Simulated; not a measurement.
# Changed inputs in constrained RPA: MnBr2 (1T sheet), part 2 of 2

Wanted: the sensitivity and cost of U and J for MnBr2 (1T sheet).

Constrained RPA on LDA, plane waves, PAW.

So far. Step 4 (Changed: 3×3×1 mesh): On the Mn t2g shell, screening brings the on-site interaction from 17.5 eV down to U = 2.97 eV.

**7. Changed: a ferromagnetic parent under the window of the non-magnetic state**

The input, input.yaml:

```yaml
crystal:
  lattice:
    - [0.0, 2.458296, 2.458296]
    - [2.458296, -2.458296, 0.0]
    - [17.33064614, 17.33064614, -17.33064614]
  atoms:
    - { symbol: Mn, position: [0.0, 0.0, 0.3182933598] }
    - { symbol: Br, position: [0.3333333333, 0.6666666667, 0.3625912518] }
    - { symbol: Br, position: [0.6666666667, 0.3333333333, 0.2739954678] }
  periodic: [true, true, false]
kpoints:
  mp_grid: { grid: [12, 12, 1] }
hamiltonian:
  xc: lda
scf:
  occupations: { method: gaussian, width: 0.08 }
  n_extra_bands: 19
  max_iter: 80
  lower_state_search: "off"
output:
  crpa:
    kmesh: [6, 6, 1]
    target_bands: [v3, v1]
    projections: [{ species: Mn, l: d, shell: 3, orbitals: [dxz, dyz, dxy] }]
magnetization:
  spin_polarized: true
  initial_magnetization: 2.0
```

The run is started by

```sh
$ dft run input.yaml --threads 4 --pin off --max-ram 14745MiB --backend cpu --events-out ev --progress --plain --runs-dir out
```

Numbers of over 12 decimals in the logs are rounded to 6 here.

The log of the run:

```text
[...]
Crystal: 3 atoms, lattice volume = 314.199 Å³
Basis set: ecut = 420 eV, 6131 PW (Γ)
Bands: 34, of which v1, the nominal top of the filled ones, is band 15 counted from 1 (14 counted from 0)
Symmetry: 12 space group operations
[...]
k-points: 19 of 144
[...]
Starting moments: Σ|m| = 2 μB on 3 of 3 sites
[...]
screened uu, to within: U = 3.1e-3 eV, U' = 3.1e-3 eV, J = 7.1e-4 eV
      screened ud, to within: U = 3.1e-3 eV, U' = 3.1e-3 eV, J = 6.9e-4 eV
      screened dd, to within: U = 3.0e-3 eV, U' = 3.0e-3 eV, J = 6.8e-4 eV
      bare: V = 16.9168 eV, V' = 15.6987 eV, J = 0.5883 eV
      bare uu: V = 17.2369 eV, V' = 15.9915 eV, J = 0.6043 eV
      bare ud: V = 16.9136 eV, V' = 15.6963 eV, J = 0.5880 eV
      bare dd: V = 16.6031 eV, V' = 15.4108 eV, J = 0.5729 eV
[...]
[key lines of the parts left out:]
SCF converged after 17 iterations
Magnetization: 1.0060 μB (15.0030 up, 13.9970 down)
Free energy (F): -9229.457640 eV
Fermi energy:    -4.020937 eV
```

It took 4.7 min on 4 threads of Arm Neoverse V2, shared host; peak memory 1.9 GiB.

This variant gives U = 2.70 eV against 2.71 eV. It answers another question than the base and stays out of the table below.

**8. Changed: strain -3%**

The cell differs from the one that the last finished run ended in (a 3.477 → 3.372 Å, b 3.477 → 3.372 Å).

Changes to input.yaml since step 7:

```diff
@@ -2,4 +2,4 @@
   lattice:
-    - [0.0, 2.458296, 2.458296]
-    - [2.458296, -2.458296, 0.0]
+    - [0.0, 2.38454712, 2.38454712]
+    - [2.38454712, -2.38454712, 0.0]
     - [17.33064614, 17.33064614, -17.33064614]
@@ -17,3 +17,3 @@
   n_extra_bands: 19
-  max_iter: 80
+  max_iter: 150
   lower_state_search: "off"
@@ -24,4 +24,6 @@
     projections: [{ species: Mn, l: d, shell: 3, orbitals: [dxz, dyz, dxy] }]
-magnetization:
-  spin_polarized: true
-  initial_magnetization: 2.0
+  local_orbitals:
+    kmesh: [12, 12, 1]
+    orbitals: [{ species: Mn, l: d, shell: 3, orbitals: [dxz, dyz, dxy] }]
+    window: { bands: [v3, v1] }
+    seedname: lo
```

The log of the run:

```text
[...]
Crystal: 3 atoms, lattice volume = 295.630 Å³
Basis set: ecut = 420 eV, 5825 PW (Γ)
Bands: 34, of which v1, the nominal top of the filled ones, is band 15 counted from 1 (14 counted from 0)
Symmetry: 12 space group operations
[...]
k-points: 19 of 144
[...]
the weakly bound empty levels are not read free of the cell's end (no_gap_told)
[...]
χ-basis size per q: N_G = 1049..1083
[...]
Site 0, 3D, 3 of 5 d orbitals (Wannier functions 1, 2, 3; wannier90's mr 2, 3, 5):
      screened: U = 2.7335 eV, U' = 1.9104 eV, J = 0.3887 eV
      screened, to within: U = 3.8e-3 eV, U' = 3.8e-3 eV, J = 6.6e-4 eV
      bare: V = 16.7420 eV, V' = 15.5406 eV, J = 0.5804 eV
[...]
[key lines of the parts left out:]
SCF converged after 9 iterations
Free energy (F): -9229.188633 eV
Fermi energy:    -4.271026 eV
```

Run time: 87 s. Hardware: 4 threads; peak memory 1.7 GiB; 5.5 min of CPU time.

This step gave:

* U: 2.734 eV
* U prime (inter-orbital): 1.910 eV
* J: 0.3887 eV
* bare V: 16.74 eV
* bare J: 0.5804 eV
* stated bound on U: 0.003747 eV
* U over bare V: 0.1633
* electrons in the window: 5.000
* head of the constrained inverse dielectric matrix: 0.5359
* least eigenvalue of the projection's overlap: 0.7825
* target functions: 3
* bands in the sums: 30
* r.m.s. miss of the model bands: 0.001709 eV
* width of the target bands: 1.384 eV
* weight of the projected orbitals in the window: 0.8955

On the Mn t2g shell, screening brings the on-site interaction from 16.7 eV down to U = 2.73 eV.

**9. Changed: strain +1.5%**

The cell differs from the one that the last finished run ended in (a 3.372 → 3.529 Å, b 3.372 → 3.529 Å).

Changes to input.yaml since step 8:

```diff
@@ -2,4 +2,4 @@
   lattice:
-    - [0.0, 2.38454712, 2.38454712]
-    - [2.38454712, -2.38454712, 0.0]
+    - [0.0, 2.49517044, 2.49517044]
+    - [2.49517044, -2.49517044, 0.0]
     - [17.33064614, 17.33064614, -17.33064614]
```

The log of the run:

```text
[...]
Crystal: 3 atoms, lattice volume = 323.695 Å³
Basis set: ecut = 420 eV, 6299 PW (Γ)
Bands: 34, of which v1, the nominal top of the filled ones, is band 15 counted from 1 (14 counted from 0)
Symmetry: 12 space group operations
[...]
k-points: 19 of 144
[...]
the weakly bound empty levels are not read free of the cell's end (no_gap_told)
[...]
χ-basis size per q: N_G = 1152..1184
[...]
Site 0, 3D, 3 of 5 d orbitals (Wannier functions 1, 2, 3; wannier90's mr 2, 3, 5):
      screened: U = 2.6822 eV, U' = 1.8480 eV, J = 0.3915 eV
      screened, to within: U = 4.5e-3 eV, U' = 4.5e-3 eV, J = 8.9e-4 eV
      bare: V = 17.1429 eV, V' = 15.9051 eV, J = 0.5991 eV
[...]
[key lines of the parts left out:]
SCF converged after 9 iterations
Free energy (F): -9229.254242 eV
Fermi energy:    -4.444722 eV
```

It took 1.8 min on 4 threads; peak memory 1.7 GiB.

This step gave:

```
U                                                 : 2.682 eV
U prime (inter-orbital)                           : 1.848 eV
J                                                 : 0.3915 eV
bare V                                            : 17.14 eV
bare J                                            : 0.5991 eV
stated bound on U                                 : 0.004401 eV
U over bare V                                     : 0.1565
electrons in the window                           : 5.000
head of the constrained inverse dielectric matrix : 0.5439
least eigenvalue of the projection's overlap      : 0.7934
target functions                                  : 3
bands in the sums                                 : 30
r.m.s. miss of the model bands                    : 6.43e-4 eV
width of the target bands                         : 1.042 eV
weight of the projected orbitals in the window    : 0.9143
```

On the Mn t2g shell, screening brings the on-site interaction from 17.1 eV down to U = 2.68 eV.

**10. Side by side**

Times are wall times on 4 threads of Arm Neoverse V2, shared host, good to a factor of about two.

```csv
run,bare V (eV),U (eV),J (eV),bound on U (eV),width (eV),time
target window,17.02,2.711,0.391,0.0038,1.15,99 s
9×9×1 mesh,16.99,2.674,0.390,0.0036,1.15,4.9 min
3×3×1 mesh,17.45,2.975,0.410,0.0045,1.15,28 s
strain -3%,16.74,2.734,0.389,0.0037,1.38,87 s
strain +1.5%,17.14,2.682,0.391,0.0044,1.04,1.8 min
```

**11. Outcome**

| Property | Result |
| --- | --- |
| target window | U 2.71 eV, J 0.39 eV |
| 9×9×1 mesh | U 2.67 eV, J 0.39 eV |
| 3×3×1 mesh | U 2.97 eV, J 0.41 eV |
| strain -3% | U 2.73 eV, J 0.39 eV |
| strain +1.5% | U 2.68 eV, J 0.39 eV |

**Reading.** 9×9×1 mesh moves U by −0.04 eV at 2.9 times the time. 3×3×1 mesh moves U by +0.26 eV at 0.28 times the time. Strain -3% moves U by +0.02 eV. Strain +1.5% moves U by −0.03 eV. The printed bound covers the solver alone, not the mesh. The parent state is non-magnetic and the interaction static (zero frequency); U depends on the window and the orbitals, so it belongs to this model alone. A model of the t2g bands alone assumes low spin; where the ion is high-spin, as for many Cr, Mn, Fe and Co compounds, the eg bands are needed too.

[Paths, hosts, dates, memory and timing lines, banners, echoed tables and standing remarks are left out of the program output.]

[Logs are printed without paths, hosts, clocks, repeated set-up lines and the standing remarks that a program may print on its own settings, such as how far it seeks lower states.]

[Runs of the session that timed out or met a known fault of the program may be left out.]

[Hosts, paths, dates, database ids (printed as entryN), source tags and the programs' standing remarks are cut or masked in the printed files.]
